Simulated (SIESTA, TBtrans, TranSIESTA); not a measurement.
# Sn chain with one bond drawn out by 0.3 Å: electron transport, first of a series

How does the conductance change along a series of junctions, the first being Sn chain with one bond drawn out by 0.3 Å? The current runs along the third cell vector; the first and last atoms are layers of the leads.

Main program and level: SIESTA 5.4.2, TranSIESTA 5.4.2 and TBtrans 5.4.2; PBEsol, numerical atomic orbitals (SZP), PseudoDojo norm-conserving files converted to PSML; Green functions with half-infinite leads, in the first sound run; inputs show where later runs differ.

This is a report of a sequence of runs, with most program output left out.

### 1. The structure

The cell holds 10 atoms: 10 Sn. Cell: a = 9.000 Å, b = 9.000 Å, c = 27.800 Å, α = 90.0°, β = 90.0°, γ = 90.0°. Regions: left electrode layer, 3 atoms (3 Sn); scattering region, 4 atoms (4 Sn); right electrode layer, 3 atoms (3 Sn). Vacuum lies along a and b. The structure's axis is c.

Coordinates:

```xyz
10
Lattice="9.0000 0.0000 0.0000 0.0000 9.0000 0.0000 0.0000 0.0000 27.8000" Properties=species:S:1:pos:R:3
Sn    4.5000    4.5000    1.3750
Sn    4.5000    4.5000    4.1250
Sn    4.5000    4.5000    6.8750
Sn    4.5000    4.5000    9.6250
Sn    4.5000    4.5000   12.3750
Sn    4.5000    4.5000   15.4250
Sn    4.5000    4.5000   18.1750
Sn    4.5000    4.5000   20.9250
Sn    4.5000    4.5000   23.6750
Sn    4.5000    4.5000   26.4250
```

### 2. The electrode

The half-infinite leads enter through self-energies, which come from the Hamiltonian of one bulk principal layer. This run also gives the lead's Fermi level, to which the junction is matched.

Contents of ELEC.fdf:

```
SystemLabel ELEC
NumberOfAtoms 3
NumberOfSpecies 1
%block ChemicalSpeciesLabel
  1 50 Sn
%endblock ChemicalSpeciesLabel
LatticeConstant 1.0 Ang
%block LatticeVectors
  9.000000 0.000000 0.000000
  0.000000 9.000000 0.000000
  0.000000 0.000000 8.250000
%endblock LatticeVectors
AtomicCoordinatesFormat Ang
%block AtomicCoordinatesAndAtomicSpecies
  4.500000 4.500000 1.375000 1
  4.500000 4.500000 4.125000 1
  4.500000 4.500000 6.875000 1
%endblock AtomicCoordinatesAndAtomicSpecies
XC.Functional GGA
XC.Authors PBEsol
PAO.BasisSize SZP
PAO.EnergyShift 0.01 Ry
PAO.SplitNorm 0.15
Mesh.Cutoff 250 Ry
ElectronicTemperature 300 K
Spin non-polarized
MaxSCFIterations 200
SCF.MustConverge true
SCF.DM.Tolerance 0.0001
SCF.H.Tolerance 0.001 eV
SCF.Mixer.Method Pulay
SCF.Mixer.Weight 0.1
SCF.Mixer.History 10
WriteMullikenPop 1
%block kgrid.MonkhorstPack
  1 0 0 0.0
  0 1 0 0.0
  0 0 38 0.0
%endblock kgrid.MonkhorstPack
Diag.ParallelOverK true
TS.HS.Save true
TS.DE.Save true
```

On the command line:

```sh
> OMP_NUM_THREADS=1 mpirun -n 2 siesta ELEC.fdf > s0.lead.out
```

Wall time 4.3 s (2 MPI ranks of Arm Neoverse V2, shared host); peak memory 0.41 GiB.

This step gave:

```
free energy                                    : -6410.0414 eV
Fermi energy                                   : -4.323 eV
orbitals                                       : 42
largest coupling past the next principal layer : 0 eV
```

SIESTA lists orbital radii in bohr. The longest on the lead's atoms, 7.38 bohr, is 3.91 Å, so two such orbitals overlap up to 7.82 Å; the nearest atoms of layers two apart are 11.00 Å apart. The projectors of the pseudopotentials let the Hamiltonian reach a little farther than the overlap.

A principal layer may touch only the next one. The stored Hamiltonian has no element past the next layer.

### 3. The junction at zero bias, case stretch 0.3 Å

This step: PBEsol, numerical atomic orbitals (SZP), PseudoDojo norm-conserving files converted to PSML; open system by non-equilibrium Green functions (TranSIESTA 5.4.2).

Now the junction itself. A periodic cycle gives a start, then the density is found from Green functions with open boundaries, summed on a complex contour that starts below the deepest valence shell.

Contents of DEV.fdf:

```
SystemLabel DEV
NumberOfAtoms 10
NumberOfSpecies 1
%block ChemicalSpeciesLabel
  1 50 Sn
%endblock ChemicalSpeciesLabel
LatticeConstant 1.0 Ang
%block LatticeVectors
  9.000000 0.000000 0.000000
  0.000000 9.000000 0.000000
  0.000000 0.000000 27.800000
%endblock LatticeVectors
AtomicCoordinatesFormat Ang
%block AtomicCoordinatesAndAtomicSpecies
  4.500000 4.500000 1.375000 1
  4.500000 4.500000 4.125000 1
  4.500000 4.500000 6.875000 1
  4.500000 4.500000 9.625000 1
  4.500000 4.500000 12.375000 1
  4.500000 4.500000 15.425000 1
  4.500000 4.500000 18.175000 1
  4.500000 4.500000 20.925000 1
  4.500000 4.500000 23.675000 1
  4.500000 4.500000 26.425000 1
%endblock AtomicCoordinatesAndAtomicSpecies
XC.Functional GGA
XC.Authors PBEsol
PAO.BasisSize SZP
PAO.EnergyShift 0.01 Ry
PAO.SplitNorm 0.15
Mesh.Cutoff 250 Ry
ElectronicTemperature 300 K
Spin non-polarized
MaxSCFIterations 200
SCF.MustConverge true
SCF.DM.Tolerance 0.002
SCF.H.Tolerance 0.03 eV
TS.SCF.DM.Tolerance 0.0001
TS.SCF.H.Tolerance 2.205e-04 Ry
SCF.Mixer.Method Pulay
SCF.Mixer.Weight 0.1
SCF.Mixer.History 10
WriteMullikenPop 1
%block kgrid.MonkhorstPack
  1 0 0 0.0
  0 1 0 0.0
  0 0 6 0.0
%endblock kgrid.MonkhorstPack
%block TS.Elecs
  Left
  Right
%endblock TS.Elecs
%block TS.Elec.Left
  HS ELEC.TSHS
  DM-init bulk
  chemical-potential Left
  semi-inf-direction -A3
  electrode-position 1
  bulk true
  Eta 0.0001 eV
  Out-of-core true
  tbt.Out-of-core false
%endblock TS.Elec.Left
%block TS.Elec.Right
  HS ELEC.TSHS
  DM-init bulk
  chemical-potential Right
  semi-inf-direction +A3
  electrode-position end -1
  bulk true
  Eta 0.0001 eV
  Out-of-core true
  tbt.Out-of-core false
%endblock TS.Elec.Right
%block TS.ChemPots
  Left
  Right
%endblock TS.ChemPots
%block TS.ChemPot.Left
  mu V/2
  contour.eq
    begin
      C-Left
      T-Left
    end
%endblock TS.ChemPot.Left
%block TS.Contour.C-Left
  part circle
  from -50.0 eV + V/2 to -10 kT + V/2
  points 25
  method g-legendre
%endblock TS.Contour.C-Left
%block TS.Contour.T-Left
  part tail
  from prev to inf
  points 10
  method g-fermi
%endblock TS.Contour.T-Left
%block TS.ChemPot.Right
  mu -V/2
  contour.eq
    begin
      C-Right
      T-Right
    end
%endblock TS.ChemPot.Right
%block TS.Contour.C-Right
  part circle
  from -50.0 eV - V/2 to -10 kT - V/2
  points 25
  method g-legendre
%endblock TS.Contour.C-Right
%block TS.Contour.T-Right
  part tail
  from prev to inf
  points 10
  method g-fermi
%endblock TS.Contour.T-Right
TS.Elecs.Neglect.Principal true
TS.Contours.Eq.Pole 2.5 eV
%block TS.Contours.nEq
  neq
%endblock TS.Contours.nEq
%block TS.Contour.nEq.neq
  part line
  from -|V|/2 - 5 kT to |V|/2 + 5 kT
  delta 0.02 eV
  method mid-rule
%endblock TS.Contour.nEq.neq
SaveElectrostaticPotential true
DM.UseSaveDM true
SolutionMethod transiesta
TS.Voltage 0 eV
TS.SCF.dQ.Converge false
TS.Contours.nEq.Eta 0.005 eV
```

On the command line:

```sh
> OMP_NUM_THREADS=1 mpirun -n 2 siesta DEV.fdf > s0.scf0.out
```

The job ended after 25 s (2 MPI ranks; peak memory 0.64 GiB).

Numbers from this step:

| Property | Result |
| --- | --- |
| orbitals | 140 |
| excess charge of the open region | -0.00808 e |

The open region is not held to a fixed charge; it ends 0.0081 electron under neutrality, which is small.

### 4. T(E) at 0 V, case stretch 0.3 Å

This step: PBEsol, numerical atomic orbitals (SZP), PseudoDojo norm-conserving files converted to PSML; open system by non-equilibrium Green functions (TBtrans 5.4.2).

With the Hamiltonian fixed, the transmission follows on an energy grid along the real axis; no further self-consistency is needed.

Contents of TBT.fdf:

```
TS.Voltage 0 eV
%block TBT.k
  1 0 0 0.0
  0 1 0 0.0
  0 0 1 0.0
%endblock TBT.k
%block TBT.Contour.line
  from -2.0125 eV to 2.0125 eV
  delta 0.025 eV
  method mid-rule
%endblock TBT.Contour.line
TBT.T.Bulk true
TBT.DOS.Gf true
TBT.T.Eig 3
TBT.Elecs.Eta 0.0001 eV
TBT.DOS.A true
TBT.Current.Orb true
%include DEV.fdf
```

On the command line:

```sh
> OMP_NUM_THREADS=1 mpirun -n 2 tbtrans TBT.fdf > s0.tbt0.out
```

The job ended after 1.4 s (2 MPI ranks; peak memory 0.18 GiB).

This step gave:

```yaml
transmission_at_the_fermi_level: 2.808
open_channels_of_the_lead: 2.999
conductance: 2.807 G₀
thermopower: 0.09616 μV/K
```

One spin. The transmission by energy, zero at the Fermi level:

```tsv
energy (eV)	transmission
-2.000	0.949
-1.900	0.951
-1.800	0.952
-1.700	0.953
-1.600	0.954
-1.500	0.955
-1.400	0.956
-1.300	0.957
-1.200	0.958
-1.100	0.959
-1.000	0.960
-0.900	0.961
-0.800	1.07
-0.700	2.02
-0.600	2.45
-0.500	2.65
-0.400	2.74
-0.300	2.78
-0.200	2.80
-0.100	2.81
-0.075	2.81
0.000	2.81
0.100	2.80
0.200	2.79
0.300	2.78
0.400	2.77
0.500	2.76
0.600	2.75
0.700	2.74
0.800	2.73
0.900	2.72
1.000	2.71
1.100	2.70
1.200	2.70
1.300	2.70
1.400	2.69
1.500	2.69
1.600	2.69
1.700	2.69
1.800	2.69
1.900	2.69
2.000	2.69
```

Mulliken DOS an atom, one spin over height of the atomic layer and energy from the Fermi level.

Values in states/eV, 22 rows by 4 columns, each cell a mean:
```
0.45 0.41 0.41 0.45
0.42 0.42 0.42 0.42
0.38 0.43 0.43 0.38
0.35 0.45 0.45 0.35
0.33 0.47 0.47 0.33
0.31 0.49 0.49 0.31
0.31 0.52 0.52 0.31
0.32 0.55 0.55 0.32
0.34 0.58 0.58 0.34
0.38 0.62 0.62 0.38
0.45 0.67 0.67 0.45
0.54 0.75 0.75 0.54
0.69 0.86 0.86 0.69
0.93 1.03 1.03 0.93
1.35 1.24 1.24 1.35
0.48 0.40 0.40 0.48
0.07 0.09 0.09 0.07
0.07 0.09 0.09 0.07
0.07 0.09 0.09 0.07
0.07 0.09 0.09 0.07
0.08 0.09 0.09 0.08
0.08 0.10 0.10 0.08
```
Columns: height of the atomic layer (Å) from 9.62 to 18.2 (not evenly spaced); rows upwards: energy from the Fermi level (eV) from -2 to 2.

One spin. Open channels of the lead against energy, zero at the Fermi level:

```tsv
energy (eV)	open channels of the lead
-2.000	1.000
-1.900	1.000
-1.800	1.000
-1.700	1.000
-1.600	1.000
-1.500	1.000
-1.400	1.000
-1.300	1.000
-1.200	1.000
-1.100	1.000
-1.000	1.000
-0.900	1.000
-0.800	2.99
-0.700	3.00
-0.600	3.00
-0.500	3.00
-0.400	3.00
-0.300	3.00
-0.200	3.00
-0.100	3.00
0.000	3.00
0.100	3.00
0.200	3.00
0.300	3.00
0.400	3.00
0.500	3.00
0.600	3.00
0.700	3.00
0.800	3.00
0.900	3.00
1.000	3.00
1.100	3.00
1.200	3.00
1.300	3.00
1.400	3.00
1.500	3.00
1.600	3.00
1.700	3.00
1.800	3.00
1.900	3.00
2.000	3.00
```

One spin; device region. The density of states, device by energy, zero at the Fermi level; read off at these points:

energy (eV), density of states, device (states/eV) and a bar:
```
     -2.0       0.35 
     -1.9       0.34 
     -1.8       0.34 
     -1.7       0.34 
     -1.6       0.33 
     -1.5       0.33 
     -1.4       0.33 
     -1.3       0.33 
     -1.2       0.32 
     -1.1       0.32 
     -1.0       0.32 
     -0.9       0.32 
     -0.8       2.75 ##############
     -0.7       5.61 ##############################
     -0.6       4.93 ##########################
     -0.5       4.16 ######################
     -0.4       3.58 ##################
     -0.3       3.15 ################
     -0.2       2.83 ##############
     -0.1       2.58 #############
      0.0       2.39 ############
      0.1       2.23 ###########
      0.2       2.09 ##########
      0.3       1.98 #########
      0.4       1.88 #########
      0.5       1.80 ########
      0.6       1.74 ########
      0.7       1.69 ########
      0.8       1.65 ########
      0.9       1.63 #######
      1.0       1.61 #######
      1.1       1.60 #######
      1.2       1.60 #######
      1.3       1.60 #######
      1.4       1.61 #######
      1.5       1.62 #######
      1.6       1.64 ########
      1.7       1.66 ########
      1.8       1.69 ########
      1.9       1.71 ########
      2.0       1.74 ########
```

The eigenchannel transmission by energy, zero at the Fermi level:

```tsv
energy (eV)	channel 1	channel 2 = channel 3
-2.000	0.949	1.5e-11
-1.900	0.951	1.4e-11
-1.800	0.952	1.4e-11
-1.700	0.953	1.4e-11
-1.600	0.954	1.3e-11
-1.500	0.955	1.2e-11
-1.400	0.956	1.1e-11
-1.300	0.957	1.0e-11
-1.200	0.958	9.1e-12
-1.100	0.959	1.7e-11
-1.000	0.960	1.3e-10
-0.900	0.961	2.0e-9
-0.800	0.961	0.0539
-0.700	0.962	0.531
-0.600	0.963	0.745
-0.500	0.963	0.841
-0.400	0.964	0.887
-0.300	0.965	0.909
-0.200	0.965	0.918
-0.100	0.966	0.922
0.000	0.966	0.921
0.100	0.967	0.917
0.200	0.967	0.913
0.300	0.968	0.907
0.400	0.968	0.901
0.500	0.969	0.894
0.600	0.969	0.888
0.700	0.969	0.883
0.800	0.970	0.878
0.900	0.970	0.873
1.000	0.970	0.870
1.100	0.971	0.867
1.200	0.971	0.864
1.300	0.971	0.863
1.400	0.971	0.861
1.500	0.972	0.861
1.600	0.972	0.860
1.700	0.972	0.860
1.800	0.972	0.860
1.900	0.973	0.860
2.000	0.973	0.860
```

The conductance is 2.81 G0. The largest eigenchannels at the Fermi level pass 0.97, 0.92 and 0.92. By hand: With G0 = 2e²/h = 77.48 µS, G = 2.81 × 77.48 µS = 218 µS, a resistance of 4.60 kΩ. The shot noise follows from the channels: F = ΣT(1 − T)/ΣT = 0.178 / 2.81 = 0.064.

### 5. Self-consistent junction, 0 V, case stretch 0.7 Å

This step: PBEsol, numerical atomic orbitals (SZP), PseudoDojo norm-conserving files converted to PSML; open system by non-equilibrium Green functions (TranSIESTA 5.4.2).

Changed here: stretch 0.7 Å.

Changes to DEV.fdf since step 3:

```diff
@@ -10,3 +10,3 @@
   0.000000 9.000000 0.000000
-  0.000000 0.000000 27.800000
+  0.000000 0.000000 28.200000
 %endblock LatticeVectors
@@ -19,7 +19,7 @@
   4.500000 4.500000 12.375000 1
-  4.500000 4.500000 15.425000 1
-  4.500000 4.500000 18.175000 1
-  4.500000 4.500000 20.925000 1
-  4.500000 4.500000 23.675000 1
-  4.500000 4.500000 26.425000 1
+  4.500000 4.500000 15.825000 1
+  4.500000 4.500000 18.575000 1
+  4.500000 4.500000 21.325000 1
+  4.500000 4.500000 24.075000 1
+  4.500000 4.500000 26.825000 1
 %endblock AtomicCoordinatesAndAtomicSpecies
```

On the command line:

```sh
> OMP_NUM_THREADS=1 mpirun -n 2 siesta DEV.fdf > s1.scf0.out
```

It took 25 s on 2 MPI ranks; peak memory 0.67 GiB.

The open region is not held to a fixed charge; it ends 0.015 electron under neutrality, which is small.

### 6. Transmission at zero bias, case stretch 0.7 Å

This step: PBEsol, numerical atomic orbitals (SZP), PseudoDojo norm-conserving files converted to PSML; open system by non-equilibrium Green functions (TBtrans 5.4.2).

TBT.fdf is that of step 4.

On the command line:

```sh
> OMP_NUM_THREADS=1 mpirun -n 2 tbtrans TBT.fdf > s1.tbt0.out
```

It took 1.4 s on 2 MPI ranks; peak memory 0.19 GiB.

One spin. The transmission by energy, zero at the Fermi level:

```tsv
energy (eV)	transmission
-2.000	0.708
-1.900	0.717
-1.800	0.725
-1.700	0.732
-1.600	0.739
-1.500	0.745
-1.400	0.751
-1.300	0.757
-1.200	0.762
-1.100	0.767
-1.000	0.772
-0.900	0.777
-0.800	0.792
-0.700	0.988
-0.600	1.27
-0.500	1.57
-0.400	1.80
-0.300	1.95
-0.200	2.03
-0.100	2.06
-0.050	2.07
0.000	2.06
0.100	2.04
0.200	2.01
0.300	1.98
0.400	1.94
0.500	1.91
0.600	1.88
0.700	1.85
0.800	1.83
0.900	1.82
1.000	1.80
1.100	1.80
1.200	1.79
1.300	1.79
1.400	1.79
1.500	1.79
1.600	1.80
1.700	1.81
1.800	1.81
1.900	1.82
2.000	1.83
```

The conductance is 2.06 G0, 27 % under that of the case stretch 0.3 Å. The largest eigenchannels at the Fermi level pass 0.81, 0.63 and 0.63.

### 7. The junction at zero bias, case stretch 1.2 Å

This step: PBEsol, numerical atomic orbitals (SZP), PseudoDojo norm-conserving files converted to PSML; open system by non-equilibrium Green functions (TranSIESTA 5.4.2).

Changed here: stretch 1.2 Å.

Changes to DEV.fdf since step 5:

```diff
@@ -10,3 +10,3 @@
   0.000000 9.000000 0.000000
-  0.000000 0.000000 28.200000
+  0.000000 0.000000 28.700000
 %endblock LatticeVectors
@@ -19,7 +19,7 @@
   4.500000 4.500000 12.375000 1
-  4.500000 4.500000 15.825000 1
-  4.500000 4.500000 18.575000 1
-  4.500000 4.500000 21.325000 1
-  4.500000 4.500000 24.075000 1
-  4.500000 4.500000 26.825000 1
+  4.500000 4.500000 16.325000 1
+  4.500000 4.500000 19.075000 1
+  4.500000 4.500000 21.825000 1
+  4.500000 4.500000 24.575000 1
+  4.500000 4.500000 27.325000 1
 %endblock AtomicCoordinatesAndAtomicSpecies
```

On the command line:

```sh
> OMP_NUM_THREADS=1 mpirun -n 2 siesta DEV.fdf > s2.scf0.out
```

Wall time 27 s (2 MPI ranks); peak memory 0.67 GiB.

The open region is not held to a fixed charge; it ends 0.025 electron under neutrality, which is small.

### 8. T(E) at 0 V, case stretch 1.2 Å

This step: PBEsol, numerical atomic orbitals (SZP), PseudoDojo norm-conserving files converted to PSML; open system by non-equilibrium Green functions (TBtrans 5.4.2).

TBT.fdf is that of step 6.

On the command line:

```sh
> OMP_NUM_THREADS=1 mpirun -n 2 tbtrans TBT.fdf > s2.tbt0.out
```

Wall time 1.4 s (2 MPI ranks); peak memory 0.19 GiB.

One spin. Table of transmission by energy, zero at the Fermi level:

```tsv
energy (eV)	transmission
-2.000	0.324
-1.800	0.348
-1.600	0.369
-1.400	0.389
-1.200	0.408
-1.000	0.426
-0.800	0.444
-0.600	0.553
-0.400	0.776
-0.200	0.956
-0.025	1.00
0.000	1.00
0.200	0.972
0.400	0.932
0.600	0.901
0.800	0.885
1.000	0.880
1.200	0.884
1.400	0.896
1.600	0.915
1.800	0.937
2.000	0.960
```

The conductance is 0.999 G0, 0.36 times that of the case stretch 0.3 Å. The largest eigenchannels at the Fermi level pass 0.50, 0.25 and 0.25.

### 9. Self-consistent junction, 0 V, case stretch 1.8 Å

This step: PBEsol, numerical atomic orbitals (SZP), PseudoDojo norm-conserving files converted to PSML; open system by non-equilibrium Green functions (TranSIESTA 5.4.2).

Changed here: stretch 1.8 Å.

Changes to DEV.fdf since step 7:

```diff
@@ -10,3 +10,3 @@
   0.000000 9.000000 0.000000
-  0.000000 0.000000 28.700000
+  0.000000 0.000000 29.300000
 %endblock LatticeVectors
@@ -19,7 +19,7 @@
   4.500000 4.500000 12.375000 1
-  4.500000 4.500000 16.325000 1
-  4.500000 4.500000 19.075000 1
-  4.500000 4.500000 21.825000 1
-  4.500000 4.500000 24.575000 1
-  4.500000 4.500000 27.325000 1
+  4.500000 4.500000 16.925000 1
+  4.500000 4.500000 19.675000 1
+  4.500000 4.500000 22.425000 1
+  4.500000 4.500000 25.175000 1
+  4.500000 4.500000 27.925000 1
 %endblock AtomicCoordinatesAndAtomicSpecies
```

On the command line:

```sh
> OMP_NUM_THREADS=1 mpirun -n 2 siesta DEV.fdf > s3.scf0.out
```

Run time: 28 s. Hardware: 2 MPI ranks; peak memory 0.69 GiB.

The open region is not held to a fixed charge; it ends 0.033 electron under neutrality, which can shift levels.

### 10. T(E) at 0 V, case stretch 1.8 Å

This step: PBEsol, numerical atomic orbitals (SZP), PseudoDojo norm-conserving files converted to PSML; open system by non-equilibrium Green functions (TBtrans 5.4.2).

TBT.fdf is that of step 8.

On the command line:

```sh
> OMP_NUM_THREADS=1 mpirun -n 2 tbtrans TBT.fdf > s3.tbt0.out
```

It took 1.4 s on 2 MPI ranks; peak memory 0.19 GiB.

One spin. Table of transmission by energy, zero at the Fermi level:

```tsv
energy (eV)	transmission
-2.000	0.0814
-1.800	0.0921
-1.600	0.103
-1.400	0.113
-1.200	0.124
-1.000	0.135
-0.800	0.147
-0.600	0.172
-0.400	0.222
-0.200	0.275
0.000	0.298
0.200	0.301
0.400	0.301
0.600	0.304
0.800	0.310
1.000	0.320
1.200	0.331
1.400	0.344
1.600	0.360
1.800	0.376
2.000	0.394
```

The conductance is 0.297 G0, 0.11 times that of the case stretch 0.3 Å. The largest eigenchannels at the Fermi level pass 0.19, 0.053 and 0.053. The thermopower is negative, since T(E) rises through the Fermi level.

### 11. The junction at zero bias, case stretch 2.5 Å

This step: PBEsol, numerical atomic orbitals (SZP), PseudoDojo norm-conserving files converted to PSML; open system by non-equilibrium Green functions (TranSIESTA 5.4.2).

Changed here: stretch 2.5 Å.

Changes to DEV.fdf since step 9:

```diff
@@ -10,3 +10,3 @@
   0.000000 9.000000 0.000000
-  0.000000 0.000000 29.300000
+  0.000000 0.000000 30.000000
 %endblock LatticeVectors
@@ -19,7 +19,7 @@
   4.500000 4.500000 12.375000 1
-  4.500000 4.500000 16.925000 1
-  4.500000 4.500000 19.675000 1
-  4.500000 4.500000 22.425000 1
-  4.500000 4.500000 25.175000 1
-  4.500000 4.500000 27.925000 1
+  4.500000 4.500000 17.625000 1
+  4.500000 4.500000 20.375000 1
+  4.500000 4.500000 23.125000 1
+  4.500000 4.500000 25.875000 1
+  4.500000 4.500000 28.625000 1
 %endblock AtomicCoordinatesAndAtomicSpecies
@@ -46,3 +46,3 @@
   0 1 0 0.0
-  0 0 6 0.0
+  0 0 5 0.0
 %endblock kgrid.MonkhorstPack
```

On the command line:

```sh
> OMP_NUM_THREADS=1 mpirun -n 2 siesta DEV.fdf > s4.scf0.out
```

It took 29 s on 2 MPI ranks; peak memory 0.66 GiB.

The open region is not held to a fixed charge; it ends 0.037 electron under neutrality, which can shift levels.

(Part 1 of 2 ends here.)

[Logs are printed without paths, hosts, clocks, repeated set-up lines and the standing remarks that a program may print on its own settings, such as how far it seeks lower states.]

[Hosts, paths, dates, database ids (printed as entryN), source tags and the programs' standing remarks are cut or masked in the printed files.]
